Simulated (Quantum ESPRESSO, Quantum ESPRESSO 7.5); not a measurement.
# 1T-CdBr2, 1 layer: k-mesh convergence

Which setting serves for 1T-CdBr2, 1 layer? The runs below step through one kind of setting.

Calculated with Quantum ESPRESSO 7.5; plane-wave DFT, PBE, SG15 norm-conserving pseudopotentials.

## 1. Set-up

The cell holds 3 atoms: 2 Br and 1 Cd. Its edges and angles: a = 4.070 Å, b = 4.070 Å, c = 19.169 Å, α = 90.0°, β = 90.0°, γ = 120.0°. It derives from CdBr2. Vacuum lies along c.

## 2. Self-consistent run: 18×18×1 points

The first run is the reference of the series.

c0.in reads:

```
&control
  prefix = 'c0'
  outdir = './out'
  pseudo_dir = './pseudo'
  calculation = 'scf'
  tprnfor = .true.
/
&system
  ibrav = 0
  nat = 3
  ntyp = 2
  ecutwfc = 60
  ecutrho = 240
  occupations = 'smearing'
  smearing = 'fd'
  degauss = 0.004
  assume_isolated = 'esm'
  esm_bc = 'bc1'
/
&electrons
  conv_thr = 1e-07
  mixing_beta = 0.4
  electron_maxstep = 120
  mixing_mode = 'local-TF'
/
ATOMIC_SPECIES
  Br  79.9040  Br_ONCV_PBE-1.2.upf
  Cd  112.4140  Cd_ONCV_PBE-1.2.upf
CELL_PARAMETERS angstrom
  4.07000000000000 0.00000000000000 0.00000000000000
  -2.03500000000000 3.52472339340267 0.00000000000000
  0.00000000000000 0.00000000000000 19.16897272151281
ATOMIC_POSITIONS crystal
  Br  0.666666666667 0.333333333333 -0.056575090200
  Cd  0.000000000000 0.000000000000 0.000000000000
  Br  0.333333333333 0.666666666667 0.056575090200
K_POINTS automatic
  18 18 1 0 0 0
```

Command:

```bash
$ OMP_NUM_THREADS=1 mpirun -n 4 pw.x -nk 4 -in c0.in > c0.out
```

Log:

```text
Program PWSCF v.7.5 starts
[citation notice left out]

     Parallel version (MPI & OpenMP), running on       4 processor cores
     Number of MPI processes:                 4
     Threads/MPI process:                     1

     MPI processes distributed on     1 nodes
[...]
Current dimensions of program PWSCF are:
     Max number of different atomic species (ntypx) = 10
     Max number of k-points (npk) =  40000
     Max angular momentum in pseudopotentials (lmaxx) =  4
     Message from routine setup:
     using ibrav=0 with symmetry is DISCOURAGED, use correct ibrav instead

     K-points division:     npool     =       4
     Subspace diagonalization in iterative solution of the eigenvalue problem:
     a serial algorithm will be used

     G-vector sticks info
     --------------------
     sticks:   dense  smooth     PW     G-vecs:    dense   smooth      PW
     Sum         967     967    283               116297   116297   17813

     Using Slab Decomposition

     bravais-lattice index     =            0
     lattice parameter (alat)  =       7.6912  a.u.
     unit-cell volume          =    1855.7304 (a.u.)^3
     number of atoms/cell      =            3
     number of atomic types    =            2
     number of electrons       =        34.00
     number of Kohn-Sham states=           21
     kinetic-energy cutoff     =      60.0000  Ry
     charge density cutoff     =     240.0000  Ry
     scf convergence threshold =      1.0E-07
     mixing beta               =       0.4000
     number of iterations used =            8  local-TF  mixing
     Exchange-correlation= PBE
                           (   1   4   3   4   0   0   0)

     Effective Screening Medium Method
     =================================
     Boundary Conditions: Vacuum-Slab-Vacuum
     total charge in unit cell        =   0.0000
     grid points for fit at edges     =        4

     celldm(1)=   7.691185  celldm(2)=   0.000000  celldm(3)=   0.000000
     celldm(4)=   0.000000  celldm(5)=   0.000000  celldm(6)=   0.000000

     crystal axes: (cart. coord. in units of alat)
               a(1) = (   1.000000   0.000000   0.000000 )
               a(2) = (  -0.500000   0.866025   0.000000 )
               a(3) = (   0.000000   0.000000   4.709821 )

     reciprocal axes: (cart. coord. in units 2 pi/alat)
               b(1) = (  1.000000  0.577350 -0.000000 )
               b(2) = (  0.000000  1.154701  0.000000 )
               b(3) = (  0.000000 -0.000000  0.212322 )

     PseudoPot. # 1 for Br read from file:
     ./pseudo/Br_ONCV_PBE-1.2.upf
     Pseudo is Norm-conserving, Zval =  7.0
     Generated using ONCVPSP code by D. R. Hamann
     Using radial grid of  602 points,  6 beta functions with:
                l(1) =   0
                l(2) =   0
                l(3) =   1
                l(4) =   1
                l(5) =   2
                l(6) =   2

     PseudoPot. # 2 for Cd read from file:
     ./pseudo/Cd_ONCV_PBE-1.2.upf
     Pseudo is Norm-conserving, Zval = 20.0
     Generated using ONCVPSP code by D. R. Hamann
     Using radial grid of  602 points,  6 beta functions with:
                l(1) =   0
                l(2) =   0
                l(3) =   1
                l(4) =   1
                l(5) =   2
                l(6) =   2

     atomic species   valence    mass     pseudopotential
     Br                7.00    79.90400     Br( 1.00)
     Cd               20.00   112.41400     Cd( 1.00)

     12 Sym. Ops., with inversion, found

   Cartesian axes

     site n.     atom                  positions (alat units)
         1        Br     tau(   1) = (   0.5000000   0.2886751  -0.2664586  )
         2        Cd     tau(   2) = (   0.0000000   0.0000000   0.0000000  )
         3        Br     tau(   3) = (  -0.0000000   0.5773503   0.2664586  )

     number of k points=    37  Fermi-Dirac smearing, width (Ry)=  0.0040
                       cart. coord. in units 2pi/alat
        k(    1) = (   0.0000000   0.0000000   0.0000000), wk =   0.0061728
        k(    2) = (   0.0000000   0.0641500   0.0000000), wk =   0.0370370
        k(    3) = (   0.0000000   0.1283001   0.0000000), wk =   0.0370370
        k(    4) = (   0.0000000   0.1924501   0.0000000), wk =   0.0370370
        k(    5) = (   0.0000000   0.2566001   0.0000000), wk =   0.0370370
        k(    6) = (   0.0000000   0.3207501   0.0000000), wk =   0.0370370
        k(    7) = (   0.0000000   0.3849002   0.0000000), wk =   0.0370370
        k(    8) = (   0.0000000   0.4490502   0.0000000), wk =   0.0370370
        k(    9) = (   0.0000000   0.5132002   0.0000000), wk =   0.0370370
        k(   10) = (   0.0000000  -0.5773503   0.0000000), wk =   0.0185185
[...]
k(   37) = (   0.3333333   0.5773503   0.0000000), wk =   0.0123457

     Dense  grid:   116297 G-vectors     FFT dimensions: (  40,  40, 180)

     Estimated max dynamical RAM per process >     187.61 MB

     Estimated total dynamical RAM >     665.28 MB

     Initial potential from superposition of free atoms

     starting charge      33.9459, renormalised to      34.0000

     negative rho (up, down):  1.453E-04 0.000E+00
     Starting wfcs are random

     total cpu time spent up to now is        3.0 secs

     per-process dynamical memory:   115.1 Mb

     Self-consistent Calculation

     iteration #  1     ecut=    60.00 Ry     beta= 0.40
     Davidson diagonalization with overlap
     c_bands:  1 eigenvalues not converged
     c_bands:  3 eigenvalues not converged
     ethr =  1.00E-02,  avg # of iterations = 45.6

     negative rho (up, down):  2.458E-03 0.000E+00

     total cpu time spent up to now is       47.3 secs

     total energy              =    -363.68659363 Ry
     estimated scf accuracy    <       0.81431187 Ry

     iteration #  2     ecut=    60.00 Ry     beta= 0.40
[...]
negative rho (up, down):  1.345E-03 0.000E+00

[...]
total energy              =    -364.73524870 Ry
     estimated scf accuracy    <       0.07817424 Ry

     iteration #  3     ecut=    60.00 Ry     beta= 0.40
[...]
c_bands:  1 eigenvalues not converged
     c_bands:  1 eigenvalues not converged
     c_bands:  1 eigenvalues not converged
     c_bands:  1 eigenvalues not converged
     c_bands:  3 eigenvalues not converged
[...]
negative rho (up, down):  1.263E-04 0.000E+00

[...]
total energy              =    -364.88742895 Ry
     estimated scf accuracy    <       0.03512250 Ry

[...]
c_bands:  1 eigenvalues not converged
     c_bands:  2 eigenvalues not converged
     c_bands:  2 eigenvalues not converged
[...]
negative rho (up, down):  3.758E-04 0.000E+00

[...]
total energy              =    -364.90410957 Ry
     estimated scf accuracy    <       0.00221833 Ry

     iteration #  7     ecut=    60.00 Ry     beta= 0.40
[...]
c_bands:  2 eigenvalues not converged
     c_bands:  1 eigenvalues not converged
[...]
negative rho (up, down):  2.724E-05 0.000E+00

[...]
total energy              =    -364.90383679 Ry
     estimated scf accuracy    <       0.00101515 Ry

     iteration #  8     ecut=    60.00 Ry     beta= 0.40
[...]
c_bands:  2 eigenvalues not converged
     c_bands:  1 eigenvalues not converged
     c_bands:  1 eigenvalues not converged
     c_bands:  1 eigenvalues not converged
     c_bands:  2 eigenvalues not converged
[...]
negative rho (up, down):  1.038E-06 0.000E+00

[...]
total energy              =    -364.90316198 Ry
     estimated scf accuracy    <       0.00058722 Ry

     iteration #  9     ecut=    60.00 Ry     beta= 0.40
[...]
c_bands:  1 eigenvalues not converged
     c_bands:  1 eigenvalues not converged
     c_bands:  2 eigenvalues not converged
     c_bands:  2 eigenvalues not converged
     c_bands:  2 eigenvalues not converged
     c_bands:  2 eigenvalues not converged
     c_bands:  2 eigenvalues not converged
[...]
total energy              =    -364.90315396 Ry
     estimated scf accuracy    <       0.00010145 Ry

     iteration # 10     ecut=    60.00 Ry     beta= 0.40
[...]
c_bands:  2 eigenvalues not converged
[...]
negative rho (up, down):  6.762E-08 0.000E+00

[...]
total energy              =    -364.90302637 Ry
     estimated scf accuracy    <       0.00005095 Ry

     iteration # 11     ecut=    60.00 Ry     beta= 0.40
[...]
c_bands:  2 eigenvalues not converged
     c_bands:  2 eigenvalues not converged
     c_bands:  1 eigenvalues not converged
     c_bands:  1 eigenvalues not converged
     c_bands:  1 eigenvalues not converged
[...]
negative rho (up, down):  2.326E-04 0.000E+00

[...]
total energy              =    -364.90294561 Ry
     estimated scf accuracy    <       0.00005182 Ry

     iteration # 12     ecut=    60.00 Ry     beta= 0.40
[...]
c_bands:  1 eigenvalues not converged
     c_bands:  2 eigenvalues not converged
[...]
negative rho (up, down):  1.297E-04 0.000E+00

[...]
total energy              =    -364.90296049 Ry
     estimated scf accuracy    <       0.00000555 Ry

     iteration # 13     ecut=    60.00 Ry     beta= 0.40
[...]
c_bands:  2 eigenvalues not converged
     c_bands:  1 eigenvalues not converged
     c_bands:  2 eigenvalues not converged
     c_bands:  2 eigenvalues not converged
     c_bands:  2 eigenvalues not converged
[...]
negative rho (up, down):  1.482E-04 0.000E+00

[...]
total energy              =    -364.90296084 Ry
     estimated scf accuracy    <       0.00000540 Ry

     iteration # 14     ecut=    60.00 Ry     beta= 0.40
[...]
c_bands:  1 eigenvalues not converged
     c_bands:  2 eigenvalues not converged
[...]
negative rho (up, down):  1.096E-04 0.000E+00

[...]
total energy              =    -364.90300264 Ry
     estimated scf accuracy    <       0.00000269 Ry

     iteration # 15     ecut=    60.00 Ry     beta= 0.40
[...]
negative rho (up, down):  5.693E-05 0.000E+00

[...]
total energy              =    -364.90299885 Ry
     estimated scf accuracy    <       0.00000258 Ry

     iteration # 16     ecut=    60.00 Ry     beta= 0.40
[...]
c_bands:  2 eigenvalues not converged
[...]
negative rho (up, down):  6.356E-06 0.000E+00

[...]
total energy              =    -364.90298508 Ry
     estimated scf accuracy    <       0.00000125 Ry

     iteration # 17     ecut=    60.00 Ry     beta= 0.40
[...]
c_bands:  2 eigenvalues not converged
[...]
negative rho (up, down):  2.151E-06 0.000E+00

[...]
total energy              =    -364.90298482 Ry
     estimated scf accuracy    <       0.00000041 Ry

     iteration # 18     ecut=    60.00 Ry     beta= 0.40
[...]
c_bands:  1 eigenvalues not converged
     c_bands:  1 eigenvalues not converged
[...]
End of self-consistent calculation

          k = 0.0000 0.0000 0.0000 ( 14633 PWs)   bands (ev):

  -107.9284 -69.0117 -69.0117 -69.0014 -21.7257 -20.1694 -14.6939 -14.6939
   -14.0529 -13.9264 -13.9264  -9.5295  -8.0106  -8.0106  -7.5503  -7.4114
    -7.4114  -3.4554  -1.4873  -0.4372  -0.3165

          k = 0.0000 0.0642 0.0000 ( 14619 PWs)   bands (ev):

  -107.9283 -69.0118 -69.0117 -69.0014 -21.7075 -20.1803 -14.6843 -14.6692
   -14.0488 -13.9297 -13.9278  -9.5743  -8.1819  -8.1216  -7.6444  -7.3377
    -7.2717  -3.3271  -1.4178  -0.4023  -0.3442

          k = 0.0000 0.1283 0.0000 ( 14643 PWs)   bands (ev):

  -107.9283 -69.0118 -69.0118 -69.0014 -21.6537 -20.2119 -14.6567 -14.5977
   -14.0385 -13.9372 -13.9313  -9.7208  -8.5578  -8.3650  -7.6991  -7.2008
    -7.1589  -2.9940  -1.2516  -0.4296  -0.3041

          k = 0.0000 0.1925 0.0000 ( 14613 PWs)   bands (ev):

  -107.9283 -69.0119 -69.0118 -69.0014 -21.5680 -20.2612 -14.6145 -14.4877
   -14.0301 -13.9401 -13.9348  -9.9879  -8.9439  -8.6550  -7.7406  -7.1156
    -7.0713  -2.5847  -1.1468  -0.4120  -0.1158

          k = 0.0000 0.2566 0.0000 ( 14600 PWs)   bands (ev):

  -107.9283 -69.0121 -69.0118 -69.0014 -21.4561 -20.3242 -14.5634 -14.3570
   -14.0320 -13.9350 -13.9244 -10.3500  -9.2793  -8.9544  -7.7846  -7.1036
    -6.9654  -2.2696  -1.1351  -0.1642   0.1862

          k = 0.0000 0.3208 0.0000 ( 14594 PWs)   bands (ev):

  -107.9283 -69.0122 -69.0118 -69.0013 -21.3257 -20.3968 -14.5112 -14.2483
   -14.0201 -13.9287 -13.8881 -10.7288  -9.5832  -9.2390  -7.8246  -7.0999
    -6.8841  -2.1786  -1.0110   0.1742   0.5801

[...]
the Fermi energy is    -4.6032 ev

!    total energy              =    -364.90298210 Ry
     estimated scf accuracy    <       0.00000003 Ry
     smearing contrib. (-TS)   =      -0.00000000 Ry
     internal energy E=F+TS    =    -364.90298210 Ry

     The total energy is F=E-TS. E is the sum of the following terms:
     one-electron contribution =     345.71949957 Ry
     hartree contribution      =    -183.01885405 Ry
     xc contribution           =     -38.45106645 Ry
     ewald contribution        =    -489.15256117 Ry

     convergence has been achieved in  18 iterations

     Forces acting on atoms (cartesian axes, Ry/au):

     atom    1 type  1   force =     0.00000000    0.00000000   -0.12907417
     atom    2 type  2   force =     0.00000000   -0.00000000    0.00000000
     atom    3 type  1   force =     0.00000000   -0.00000000    0.12907417

     Total force =     0.182538     Total SCF correction =     0.000009

[...]
=------------------------------------------------------------------------------=
   JOB DONE.
=------------------------------------------------------------------------------=
[...]
```

The job ended after 2.9 min (4 MPI ranks of Intel Xeon Platinum 8488C (Sapphire Rapids), shared host; peak memory 0.72 GiB; 11 min of CPU time).

Numbers from this step:

```
free energy                                                    : -4964.7580 eV
Fermi energy                                                   : -4.603 eV
valence top, on the run's zero                                 : -6.753 eV
conduction bottom, on the run's zero                           : -3.455 eV
gap by band count                                              : 3.298 eV
vacuum line at the lower end of the cell, over the valence top : 6.753 eV
vacuum line at the upper end of the cell, over the valence top : 6.753 eV
```

Electrostatic potential energy of an electron; zero at the highest filled level of the SCF mesh. The potential energy, planar mean by z:

z (Å), potential energy, planar mean (eV) and a bar from the least value:
```
     -9.5        6.8 ##############################
     -9.0        6.8 ##############################
     -8.5        6.8 ##############################
     -8.0        6.8 ##############################
     -7.5        6.8 ##############################
     -7.0        6.8 ##############################
     -6.5        6.8 ##############################
     -6.0        6.8 ##############################
     -5.5        6.8 ##############################
     -5.0        6.8 ##############################
     -4.5        6.8 ##############################
     -4.0        6.7 ##############################
     -3.5        6.7 ##############################
     -3.0        6.6 ##############################
     -2.5        6.2 #############################
     -2.0        4.4 ##########################
     -1.5       -0.7 #################
     -1.0       -4.8 ##########
     -0.5       -6.4 #######
      0.0      -10.3 
      0.5       -6.4 #######
      1.0       -4.8 ##########
      1.5       -0.7 #################
      2.0        4.4 ##########################
      2.5        6.2 #############################
      3.0        6.6 ##############################
      3.5        6.7 ##############################
      4.0        6.7 ##############################
      4.5        6.8 ##############################
      5.0        6.8 ##############################
      5.5        6.8 ##############################
      6.0        6.8 ##############################
      6.5        6.8 ##############################
      7.0        6.8 ##############################
      7.5        6.8 ##############################
      8.0        6.8 ##############################
      8.5        6.8 ##############################
      9.0        6.8 ##############################
```

The program's own clock; routines nest. Time by routine:

```tsv
routine	wall time (s)	calls
PWSCF	171.9	1
electrons	168.5	1
c_bands	145.9	18
cegterg	120.8	199
h_psi	96.17	2674
vloc_psi	81.53	2674
fftw	69.9	51370
mix_rho	12.72	18
sum_band	7.92	18
calbec	7.73	2714
h_psi:calbec	7.56	2674
add_vuspsi	6.31	2674
ffts	4.15	2081
init_run	2.97	1
```

The vacuum levels are read from the outermost 0.7 Å of the cell on either side.

The run needed 18 iterations to bring the estimated error under 1e-07 Ry; the largest force on any atom, held or free, is 3.32 eV/Å, so this geometry is far from relaxed and its levels are not those of the real material.

Inside the slab this potential holds the local part of the pseudopotentials, which can be repulsive at the nuclei; only its value in the vacuum has a meaning of its own.

(Continued in part 2 of 3.)

[Logs are printed without paths, hosts, clocks, repeated set-up lines and the standing remarks that a program may print on its own settings, such as how far it seeks lower states.]

[Hosts, paths, dates, database ids (printed as entryN), source tags and the programs' standing remarks are cut or masked in the printed files.]

[Maps of the electrostatic potential energy from the unnamed code leave out the sawtooth potential of an applied field or a dipole correction, so their vacuum need not be flat; planar profiles and work functions include it.]
